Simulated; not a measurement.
Computed results, one entry a study.

```xyz
8
Lattice="-2.876 2.876 5.413 2.876 -2.876 5.413 2.876 2.876 -5.413" Properties=species:S:1:pos:R:3 pbc="T T T" subject="ZnInGaAgS4: relaxing a made-up structure" method="DFT, PBEsol, plane-wave PAW, files of the set soft_1, scalar-relativistic, no spin, cell and ions relaxed at zero pressure; PAW set soft_1" program="unnamed code" settings="cutoff 420 eV, 6×6×6 k-mesh, Fermi-Dirac occupations, smearing width 0.05 eV, PAW set soft 1" cost="1 run, 77 s in all on 4 threads of Arm Neoverse V1, shared host (the runs of this entry)" notes="This run has no spin polarisation although its electron count is odd. The runs have no spin, and magnetism wasn’t tested." space_group_relaxed="I-4" conventional_cell="a = 5.752, b = 5.752, c = 10.826 Å; α = 90.0°, β = 90.0°, γ = 90.0°" volume_per_atom="22.39 Å³ (guess 27.11)"
In    0.000    0.000    5.413
Ag    2.876    0.000    2.706
Ga    0.000    2.876    2.706
Zn    0.000    0.000    0.000
S     1.202    4.358    1.421
S     1.675   -1.482    6.834
S     1.482    1.675    3.992
S     1.394    1.202   -1.421
```

[Logs are printed without paths, hosts, clocks, repeated set-up lines and the standing remarks that a program may print on its own settings, such as how far it seeks lower states.]

[Hosts, paths, dates, database ids (printed as entryN), source tags and the programs' standing remarks are cut or masked in the printed files.]
